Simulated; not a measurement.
## H on Al(110), hollow start, 2x2 cell: photoemission fingerprints

What would XPS and UPS show for H on Al(110), hollow start, 2x2 cell?

Method: DFT, PBE, plane-wave PAW, default files, scalar-relativistic.

**1. The structure**

The cell holds 5 atoms: 5 Al. Its edges and angles: a = 4.040 Å, b = 2.857 Å, c = 20.713 Å, α = 90.0°, β = 90.0°, γ = 90.0°. It derives from Al. Vacuum lies along c.

**2. The clean face**

The clean face is the reference for what the added atoms change.

Input file input.yaml:

```yaml
crystal:
  lattice:
    - [4.04, 0.0, 0.0]
    - [0.0, 2.856711396, 0.0]
    - [0.0, 0.0, 20.713422792]
  atoms:
    - { symbol: Al, position: [0.0, 0.0, 0.637915951] }
    - { symbol: Al, position: [0.5, 0.5, 0.568957975] }
    - { symbol: Al, position: [0.0, 0.0, 0.5] }
    - { symbol: Al, position: [0.5, 0.5, 0.431042025] }
    - { symbol: Al, position: [0.0, 0.0, 0.362084049] }
kpoints:
  mp_grid: { grid: [10, 14, 1] }
scf:
  occupations: { method: fermi_dirac, width: 0.05 }
  n_extra_bands: 12
hamiltonian:
  xc: pbe
  pseudopotentials: { kind: paw }
output:
  forces: true
  write_potential: true
  volumetric_format: []
  dos:
    projected: true
    de: 0.05
    e_range: [-30, 12]
    method: { smearing: { sigma: 0.1, scheme: gaussian } }
efield:
  axis: 3
  dipole_correction: true
relax:
  f_tol: 0.03
  max_steps: 50
  constraints: [{ sites: [2, 3, 4] }]
```

Run with:

```console
dft run input.yaml --threads 4 --pin off --max-ram 12288MiB --backend cpu --events-out ev --progress --plain --runs-dir out
```

Numbers of over 12 decimals in the logs are rounded to 6 here.

Output:

```text
scf.n_extra_bands = 12 over 8 filled bands (N_el = 15.0): the run solves 20 bands
Engine: dft, aarch64-unknown-linux-gnu
Pseudopotentials: kind: paw
Pseudopotential: Al, paw, valence charge 3, recommended cutoff 420 eV (normal), Al.paw
Functional definition: PBE
  parameter kappa = 0.804
  parameter beta = 0.066725
  exchange = pbe_x(kappa = kappa, mu = beta*pi^2/3)
  correlation = pbe_c(beta = beta)
Crystal: 5 atoms, lattice volume = 239.056 Å³
Basis set: ecut = 420 eV, 4701 PW (Γ), exchange–correlation on 60×40×288 points (8 copies of the dense FFT grid, shifted against one another)
Bands: 20, of which v1, the nominal top of the filled ones, is band 8 counted from 1 (7 counted from 0)
Symmetry: 4 space group operations
k-points: 48 of 140
Non-local potential: Al, projectors of the file, l = 0: 2, l = 1: 2, l = 2: 1
PAW form: soft (Blöchl's): semilocal exchange-correlation on the pseudo side does not see the compensation charge
PAW one-centre angular grid: Al, 110 points (default); XC on 64 Gauss nodes
Initial density: superposition of atomic densities (neutral atoms: chi_scale 0, normalization atom), corrected by the library's trained network
Initial wavefunctions: pseudopotential atomic-orbital guess
Functional: x = pbe(κ = 0.804, μ = 0.219515), c = pbe(β = 0.066725)
SCF iter   1: F=—  HF=-2686.119539 eV  |F-HF|=—  |Δ(HF+E_count)|=         —  Δρ=1.16e-3  dr2=7.16e-3  ethr=1.77e-3  p=0.000 e·Å  D=2.50e-14 V/Å  ΔV_dip=-0.00 eV  dr2_dipole=3.52e-9  V_vac-E_F(+/−)=3.93/3.93 eV  ⟨swp⟩=8.6  Hψ=6964  notcnv=0  defer=47
efield: sawtooth ramp at fractional position 0.9500 (placed from the atoms, in the widest stretch of the axis that holds none; the zero of the levels goes with the place), width 0.1000; the density the first Hamiltonian is built on has a dipole p = 0.000 e·Å; the dipole correction subtracts the counter field D = 2.50e-14 V/Å, which shifts the + side's vacuum level by -0.00 eV against the − side's; the planar-averaged density in the ramp window peaks in size at 6.9e-5 e/Å³
preconditioner: auto → LDOS  [metal: Δε(μ)=0.082 eV  Ē_g=8.169 eV  σ=0.050 eV  W_gap=0.37  n_scr=20 (ndim 8)  ℏωp=9.3 eV  f_vac=0.499  D(μ)=1.21/eV (n_scr^D=6)  β→1.0]
SCF iter   2: F=—  HF=-2686.120031 eV  |F-HF|=—  |Δ(HF+E_count)|=   4.92e-4  Δρ=3.15e-4  dr2=1.13e-3  ethr=4.77e-5  p=0.000 e·Å  D=2.54e-6 V/Å  ΔV_dip=-0.00 eV  dr2_dipole=2.11e-8  V_vac-E_F(+/−)=3.91/3.91 eV  ⟨swp⟩=3.1  Hψ=2027  notcnv=0  defer=195
SCF iter   3: F=—  HF=-2686.120002 eV  |F-HF|=—  |Δ(HF+E_count)|=   2.91e-5  Δρ=1.07e-4  dr2=3.22e-4  ethr=7.50e-6  p=0.000 e·Å  D=3.57e-6 V/Å  ΔV_dip=-0.00 eV  dr2_dipole=6.88e-9  V_vac-E_F(+/−)=3.94/3.94 eV  ⟨swp⟩=1.9  Hψ=959  notcnv=0  defer=195
iter 4 did not close the SCF: its close was put off for the readings that it lacked (scf_convergence_deferred on its scf_iter line)
SCF iter   4: F=-2686.119968 eV  HF=-2686.119979 eV  |F-HF|=1.07e-5  |Δ(HF+E_count)|=   2.34e-5  Δρ=4.16e-5  dr2=1.68e-5  ethr=2.15e-6  p=0.000 e·Å  D=1.81e-7 V/Å  ΔV_dip=-0.00 eV  dr2_dipole=4.38e-10  V_vac-E_F(+/−)=3.93/3.93 eV  ⟨swp⟩=1.5  Hψ=871  notcnv=0  defer=195
iter 5 did not close the SCF: its close was put off for the readings that it lacked (scf_convergence_deferred on its scf_iter line)
SCF iter   5: F=-2686.119977 eV  HF=-2686.119977 eV  |F-HF|=2.89e-7  |Δ(HF+E_count)|=   1.55e-6  Δρ=1.11e-5  dr2=8.88e-7  ethr=1.12e-7  p=-0.000 e·Å  D=-7.37e-8 V/Å  ΔV_dip=0.00 eV  dr2_dipole=9.14e-13  V_vac-E_F(+/−)=3.93/3.93 eV  ⟨swp⟩=2.0  Hψ=983  notcnv=0  defer=195
SCF iter   6: F=-2686.119977 eV  HF=-2686.119977 eV  |F-HF|=8.60e-9  |Δ(HF+E_count)|=   1.55e-7  Δρ=1.70e-6  dr2=2.52e-8  ethr=5.92e-9  p=0.000 e·Å  D=1.23e-8 V/Å  ΔV_dip=-0.00 eV  dr2_dipole=2.39e-11  V_vac-E_F(+/−)=3.93/3.93 eV  ⟨swp⟩=13.7  Hψ=6762  notcnv=0
SCF 1 converged in 6 iterations: F = -2686.119977 eV  dr2 = 2.52e-8
  greatest PAW one-centre occupation: 0.486 electrons in one spin orbital (limit 2), on the Al atom at site 0 (counted from 0), in its partial waves of l = 0
relax step   1: F+E_penalty+E_count = -2686.11997722 eV  Δ(F+E_penalty+E_count) = +0.000e0 eV  max|allowed force component| = 2.312e-1 eV/Å  Δτ_max = 0.0000 Å  (6 SCF iters, dr2 threshold 2.25e-5 eV, accepted)
Initial density: handed on by an earlier stage of this run
Initial wavefunctions: those handed on with the density
iter 1 solved again at ethr=8.52e-5 eV; its pass at ethr=3.10e-3 eV (dr2=1.28e-2 eV) is discarded
SCF iter   1: F=—  HF=-2686.130650 eV  |F-HF|=—  |Δ(HF+E_count)|=         —  Δρ=1.25e-3  dr2=1.80e-2  ethr=8.52e-5  p=0.000 e·Å  D=4.06e-9 V/Å  ΔV_dip=-0.00 eV  dr2_dipole=3.64e-4  V_vac-E_F(+/−)=3.95/3.95 eV  ⟨swp⟩=2.2  Hψ=4997  notcnv=0  defer=211
efield: sawtooth ramp at fractional position 0.9500 (handed on by an earlier solve), width 0.1000; the density the first Hamiltonian is built on has a dipole p = 0.000 e·Å; the dipole correction subtracts the counter field D = 4.06e-9 V/Å, which shifts the + side's vacuum level by -0.00 eV against the − side's; the planar-averaged density in the ramp window peaks in size at 1.9e-6 e/Å³
eigensolver tolerance schedule calibrated: the retry pair's looser diagonalisation under-reported the residual by θ = 0.29 (0.19/decade); ethr = c·dr2/N_el runs at the constant in force after the calibration composes with the one it found (an armed cap, an earlier calibration), c = 2.9e-2
preconditioner: auto → LDOS  [metal: Δε(μ)=0.035 eV  Ē_g=8.217 eV  σ=0.050 eV  W_gap=0.17  n_scr=20 (ndim 8)  ℏωp=9.3 eV  f_vac=0.505  D(μ)=1.21/eV (n_scr^D=6)  β→1.0]
SCF iter   2: F=—  HF=-2686.129949 eV  |F-HF|=—  |Δ(HF+E_count)|=   7.00e-4  Δρ=9.30e-4  dr2=1.38e-2  ethr=3.48e-5  p=0.004 e·Å  D=3.35e-3 V/Å  ΔV_dip=-0.07 eV  dr2_dipole=3.40e-5  V_vac-E_F(+/−)=3.86/3.93 eV  ⟨swp⟩=2.1  Hψ=1500  notcnv=0  defer=211
SCF iter   3: F=—  HF=-2686.127578 eV  |F-HF|=—  |Δ(HF+E_count)|=   2.37e-3  Δρ=1.44e-4  dr2=3.76e-4  ethr=2.67e-5  p=-0.002 e·Å  D=-1.15e-3 V/Å  ΔV_dip=0.02 eV  dr2_dipole=1.05e-4  V_vac-E_F(+/−)=3.96/3.94 eV  ⟨swp⟩=2.4  Hψ=1300  notcnv=0  defer=211
SCF iter   4: F=—  HF=-2686.127764 eV  |F-HF|=—  |Δ(HF+E_count)|=   1.86e-4  Δρ=4.88e-5  dr2=3.88e-5  ethr=7.25e-7  p=-0.001 e·Å  D=-4.56e-4 V/Å  ΔV_dip=0.01 eV  dr2_dipole=1.78e-5  V_vac-E_F(+/−)=3.95/3.94 eV  ⟨swp⟩=2.4  Hψ=1279  notcnv=0  defer=211
SCF iter   5: F=-2686.127766 eV  HF=-2686.127766 eV  |F-HF|=2.83e-7  |Δ(HF+E_count)|=   1.84e-6  Δρ=9.88e-6  dr2=4.35e-7  ethr=6.45e-9  p=-0.001 e·Å  D=-7.66e-4 V/Å  ΔV_dip=0.02 eV  dr2_dipole=2.08e-10  V_vac-E_F(+/−)=3.96/3.94 eV  ⟨swp⟩=14.7  Hψ=7005  notcnv=0
SCF 2 converged in 5 iterations: F = -2686.127766 eV  dr2 = 4.35e-7
  greatest PAW one-centre occupation: 0.486 electrons in one spin orbital (limit 2), on the Al atom at site 4 (counted from 0), in its partial waves of l = 0
relax step   2: F+E_penalty+E_count = -2686.12776637 eV  Δ(F+E_penalty+E_count) = -7.789e-3 eV  max|allowed force component| = 7.217e-2 eV/Å  Δτ_max = 0.1059 Å  (5 SCF iters, dr2 threshold 3.34e-6 eV, accepted)
SCF iter   1: F=—  HF=-2686.129498 eV  |F-HF|=—  |Δ(HF+E_count)|=         —  Δρ=3.89e-4  dr2=1.83e-3  ethr=1.05e-4  p=-0.001 e·Å  D=-7.66e-4 V/Å  ΔV_dip=0.02 eV  dr2_dipole=4.94e-5  V_vac-E_F(+/−)=3.95/3.94 eV  ⟨swp⟩=2.9  Hψ=2610  notcnv=0  defer=206
efield: sawtooth ramp at fractional position 0.9500 (handed on by an earlier solve), width 0.1000; the density the first Hamiltonian is built on has a dipole p = -0.001 e·Å; the dipole correction subtracts the counter field D = -7.66e-4 V/Å, which shifts the + side's vacuum level by +0.02 eV against the − side's; the planar-averaged density in the ramp window peaks in size at 1.8e-6 e/Å³
preconditioner: auto → LDOS  [metal: Δε(μ)=0.084 eV  Ē_g=8.183 eV  σ=0.050 eV  W_gap=0.40  n_scr=20 (ndim 8)  ℏωp=9.3 eV  f_vac=0.502  D(μ)=1.20/eV (n_scr^D=6)  β→1.0]
SCF iter   2: F=—  HF=-2686.129417 eV  |F-HF|=—  |Δ(HF+E_count)|=   8.14e-5  Δρ=2.93e-4  dr2=1.80e-3  ethr=1.22e-5  p=-0.002 e·Å  D=-1.87e-3 V/Å  ΔV_dip=0.04 eV  dr2_dipole=4.84e-5  V_vac-E_F(+/−)=3.98/3.94 eV  ⟨swp⟩=2.5  Hψ=1768  notcnv=0  defer=206
SCF iter   3: F=—  HF=-2686.129141 eV  |F-HF|=—  |Δ(HF+E_count)|=   2.75e-4  Δρ=4.24e-5  dr2=3.10e-5  ethr=1.20e-5  p=-0.001 e·Å  D=-5.50e-4 V/Å  ΔV_dip=0.01 eV  dr2_dipole=7.82e-6  V_vac-E_F(+/−)=3.95/3.94 eV  ⟨swp⟩=1.9  Hψ=909  notcnv=0  defer=206
SCF iter   4: F=—  HF=-2686.129349 eV  |F-HF|=—  |Δ(HF+E_count)|=   2.08e-4  Δρ=2.29e-5  dr2=9.90e-6  ethr=2.07e-7  p=-0.001 e·Å  D=-6.30e-4 V/Å  ΔV_dip=0.01 eV  dr2_dipole=1.38e-6  V_vac-E_F(+/−)=3.95/3.94 eV  ⟨swp⟩=2.3  Hψ=1063  notcnv=0  defer=206
SCF iter   5: F=—  HF=-2686.129348 eV  |F-HF|=—  |Δ(HF+E_count)|=   1.23e-6  Δρ=6.53e-6  dr2=4.98e-7  ethr=6.60e-8  p=-0.001 e·Å  D=-6.02e-4 V/Å  ΔV_dip=0.01 eV  dr2_dipole=1.82e-8  V_vac-E_F(+/−)=3.95/3.94 eV  ⟨swp⟩=1.5  Hψ=862  notcnv=0  defer=206
SCF iter   6: F=-2686.129348 eV  HF=-2686.129348 eV  |F-HF|=1.70e-8  |Δ(HF+E_count)|=   7.66e-8  Δρ=1.76e-6  dr2=2.95e-8  ethr=6.67e-10  p=-0.001 e·Å  D=-5.95e-4 V/Å  ΔV_dip=0.01 eV  dr2_dipole=1.42e-9  V_vac-E_F(+/−)=3.95/3.94 eV  ⟨swp⟩=14.2  Hψ=6282  notcnv=0
SCF 3 converged in 6 iterations: F = -2686.129348 eV  dr2 = 2.95e-8
relax step   3: F+E_penalty+E_count = -2686.12934829 eV  Δ(F+E_penalty+E_count) = -1.582e-3 eV  max|allowed force component| = 9.191e-3 eV/Å  Δτ_max = 0.0261 Å  (6 SCF iters, accepted)
NSCF: frozen V_eff on 48 k-points
the search or the solves at the SCF's close seem to have found levels that the self-consistency loop had missed (the run counts 1). By its estimate they hold under 1e-12 electrons; where the run keeps them, the occupations were computed again with them
WARN: The output density's exchange-correlation potential varies sharply where the density is thin. Do not read a vacuum level from v_tot or v_xc, or from such a field of the output density. On a cell that repeats whose density bears no net charge and no dipole along the vacuum's axis use v_es (v_loc + v_h of the components); under efield.dipole_correction with no amplitude use v_es + v_field, which holds any externa [...]
SCF converged after 6 iterations
Free energy (F): -2686.129348 eV
Harris-Foulkes:  -2686.129348 eV  (|F-HF|=1.70e-8)
Internal energy: -2686.118474 eV  (E = F + TS)
E sigma→0 (E₀):  -2686.123911 eV
Entropy (-TS):   -0.010874 eV (-2.175 meV/atom)
Fermi energy:    0.254137 eV
Dipole field:    D = -0.000641 V/Å  (p = -0.000847 e·Å, saw-weighted, corrected)
Work function:   Φ+ = 3.9512 eV   Φ− = 3.9379 eV
Levels:          The Fermi level and band energies are counted from a zero that moves with the ramp; work functions are not
--- Per-component energies (eV) ---
  E_band       = -58.500525
  E_kinetic    = 107.408944
  E_local      = -2547.551007  (includes V_loc(G=0)·N_el)
  E_nonlocal   = 52.624563
  E_hartree    = 1243.384497
  E_xc         = -194.795620
  E_vxc        = -139.536822  (∫ρ·V_xc dr)
  E_paw        = -2336.535294  (= ΣΔE_a)
  E_vpaw       = -18.210691  (= ΣTr[D̂ρ^β])
  E_aug_tail   = -0.000011  (compensation charges beyond the density's cutoff)
  E_efield     = 0.000000  (sawtooth field / dipole correction)
  E_vefield    = -0.000167  (∫n·V_field dr)
  E_ewald      = 989.345453
  E_smearing   = -0.010874  (= −TS)
  E_closure    = -0.000000  (closes the sum)
  Σ components = -2686.129348   (vs F -2686.129348, Δ=0.00e0)
--- Forces (eV/Å), atoms counted from 1 ---
  atom   1  Al     0.00000000     0.00000000    -0.00053782
  atom   2  Al     0.00000000     0.00000000     0.00919118
  atom   3  Al     0.00000000     0.00000000    -0.15477733
  atom   4  Al     0.00000000     0.00000000    -0.07206193
  atom   5  Al     0.00000000     0.00000000     0.21816858
  max |Σ_I F_I| component: 1.73e-5 eV/Å
--- Band table (eV; the first three rows and the last of 48) ---
  k-point 0: bands = [... 4 lower, -2.2390, -0.8325, -0.6061, -0.5440, 0.9600, 1.9611, 2.2686, 3.5593, ... 8 higher]
  k-point 1: bands = [... 4 lower, -2.1544, -0.7464, -0.5216, -0.4605, 1.0451, 2.0457, 2.3444, 3.6160, ... 8 higher]
  k-point 2: bands = [... 4 lower, -1.9010, -0.5003, -0.2680, -0.2159, 1.2936, 2.2995, 2.4112, 2.5290, ... 8 higher]
  k-point 47: bands = [... 4 lower, -2.4293, -2.4273, -2.2389, -1.1171, -0.5273, 0.5844, 0.9245, 1.0878, ... 8 higher]
--- Relaxed structure (3 steps of the walk, 3 accepted, 0 SCFs on fresh bases) ---
  F+E_penalty+E_count = -2686.12934829 eV   max|allowed force component| = 9.191e-3 eV/Å
  atoms:
    - { symbol: Al, position: [0.0, 0.0, 0.634066] }
    - { symbol: Al, position: [0.5, 0.5, 0.568595] }
    - { symbol: Al, position: [0.0, 0.0, 0.5] }
    - { symbol: Al, position: [0.5, 0.5, 0.431042] }
    - { symbol: Al, position: [0.0, 0.0, 0.362084049] }
```

Run time: 14 s. Hardware: 4 threads of Arm Neoverse V1, shared host; peak memory 0.57 GiB; 53 s of CPU time.

The steps of the relaxation:

```tsv
step	energy less that of the first step (eV)	largest force component (eV/Å)
1	0.0000	0.2312
2	-0.0078	0.0722
3	-0.0094	0.0092
```

Forces are held to the 4 operations that the run works with; a distortion that breaks them can't arise in this run.

The atoms that moved most (Å):

```tsv
atom	dx	dy	dz	length
Al1	0.000	0.000	-0.080	0.080
Al2	0.000	0.000	-0.008	0.008
```

The relaxed structure:

```cif
data_structure
_symmetry_space_group_name_H-M 'P 1'
_symmetry_Int_Tables_number 1
_cell_length_a 4.0400
_cell_length_b 2.8567
_cell_length_c 20.7134
_cell_angle_alpha 90.000
_cell_angle_beta 90.000
_cell_angle_gamma 90.000
_cell_volume 239.06
loop_
_atom_site_label
_atom_site_type_symbol
_atom_site_fract_x
_atom_site_fract_y
_atom_site_fract_z
_atom_site_occupancy
Al1 Al 0.00000 0.00000 0.63407 1
Al2 Al 0.50000 0.50000 0.56860 1
Al3 Al 0.00000 0.00000 0.50000 1
Al4 Al 0.50000 0.50000 0.43104 1
Al5 Al 0.00000 0.00000 0.36208 1
```

Numbers from this step:

| Item | Value |
| --- | --- |
| free energy | -2686.1293 eV |
| energy at zero smearing | -2686.1239 eV |
| smearing term TS | 0.01087 eV |
| Fermi energy | 0.2541 eV |
| symmetry operations | 4 |
| zero of energy | Fermi level |
| share of occupied states in no projected shell | 0.0158 of the occupied states in the window |
| DOS at the Fermi level | 1.192 states/eV/cell |
| work function, upper face | 3.951 eV |
| work function, lower face | 3.938 eV |

The planar mean, electrostatic potential oscillates, so the rows of the table below give means over windows of 0.5 Å about each position, cut where the curve ends. Its maxima inside the range that stand out by 2 % of the span (Å: eV): 8.92: -4.24, 10.36: -4.28, 11.80: -4.38. Its minima: 8.20: -5.26, 9.64: -5.28, 11.08: -5.35, 12.51: -5.78.

From the Fermi level. Planar mean, electrostatic potential against z; means over each step:

```tsv
z (Å)	planar mean, electrostatic potential (eV)
0.0	3.94
0.5	3.94
1.0	3.94
1.5	3.94
2.0	3.94
2.5	3.94
3.0	3.94
3.5	3.94
4.0	3.93
4.5	3.91
5.0	3.86
5.5	3.67
6.0	3.02
6.5	1.09
7.0	-2.34
7.5	-3.79
8.0	-4.88
8.5	-4.82
9.0	-4.36
9.5	-5.04
10.0	-4.74
10.5	-4.46
11.0	-5.16
11.5	-4.66
12.0	-4.77
12.5	-5.55
13.0	-4.29
13.5	-2.93
14.0	0.140
14.5	2.72
15.0	3.57
15.5	3.84
16.0	3.92
16.5	3.94
17.0	3.95
17.5	3.95
18.0	3.95
18.5	3.95
19.0	3.95
19.5	3.95
20.0	3.95
20.5	3.95
```

Recipe: projected DOS times atomic cross section and asymmetry factor (linear light, 0° from the polarisation), occupied states only, Fermi edge at 20 K, a Lorentzian width of 0.05 eV growing by 0.03 eV per eV of binding energy, and a resolution of 0.6 eV. Each atom is damped by exp[−depth/(λ cos θ)], θ = 75° from the normal, λ from the universal curve. Curves are cut 10 eV under the photon energy, above any shell that the free atom's threshold puts out of reach, or at the lower edge of the window: 11.2 eV at 21.2 eV, 12.4 eV at 40.8 eV, 12.4 eV at 250 eV, 12.4 eV at 1486.7 eV and 12.4 eV at 9251.7 eV. Matrix elements of the solid and inelastic losses aren't modelled, nor non-dipole terms, which matter above 3 keV.

How the area divides among the shells (%):

```tsv
shell	21.2 eV	40.8 eV	250 eV	1486.7 eV	9251.7 eV
Al 3s	82.3	55.9	55.5	87.5	98.4
Al 3p	17.7	44.1	44.5	12.5	1.6
```

The DOS is smeared over a finite mesh, so a small value at the Fermi level depends on both. At the Fermi level the DOS is 1.19 states/eV a cell, and on the broadened curves Al 3p holds 66 % of the total there.

[end of part 1 of 5]

[Logs are printed without paths, hosts, clocks, repeated set-up lines and the standing remarks that a program may print on its own settings, such as how far it seeks lower states.]

[Hosts, paths, dates, database ids (printed as entryN), source tags and the programs' standing remarks are cut or masked in the printed files.]

[Maps of the electrostatic potential energy from the program leave out the sawtooth potential of an applied field or a dipole correction, so their vacuum need not be flat; work functions include it.]
